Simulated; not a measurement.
Computed results, one entry a study.

## HgTe (model cell, started as CsCl type): relaxing the cell for a phonon run

The structure is cubic, space group Pm-3m (No. 221). Conventional cell: a = 3.715 Å, b = 3.715 Å, c = 3.715 Å, α = 90.00°, β = 90.00°, γ = 90.00°. Hg has 8 Te at 3.22 Å nearest. Te has 8 Hg at 3.22 Å nearest. Farther neighbours and most contacts between anions are not listed.

```
method                                       : DFT PBEsol, scalar-relativistic, plane waves, PAW
program                                      : unnamed code
settings of one run                          : cutoff 420 eV, 12×12×12 k-mesh, Methfessel-Paxton occupations, smearing width 0.15 eV
cost                                         : 4 runs, 10 s in all on 4 threads of Arm Neoverse V2, shared host (the runs of this entry)
notes                                        : The structure was built from a prototype and need not be the compound’s stable phase. Spin-orbit coupling is left out, which can matter for the heavy elements here. The starting cell was built on a prototype and not taken from a measurement, so the phase need not exist.
space group after relaxation (within 0.01 Å) : Pm-3m
lattice constant a                           : 3.715 Å
lattice constant b                           : 3.715 Å
lattice constant c                           : 3.715 Å
volume per atom                              : 25.6 Å³
```

The forces vanish by symmetry and the pressure is 0.000 GPa, within the tolerances set. The cell now holds 25.63 Å³/atom. The relaxation keeps the symmetry of its start, so it says nothing on stability against lower symmetry.

[Logs are printed without paths, hosts, clocks, repeated set-up lines and the standing remarks that a program may print on its own settings, such as how far it seeks lower states.]

[Hosts, paths, dates, database ids (printed as entryN), source tags and the programs' standing remarks are cut or masked in the printed files.]
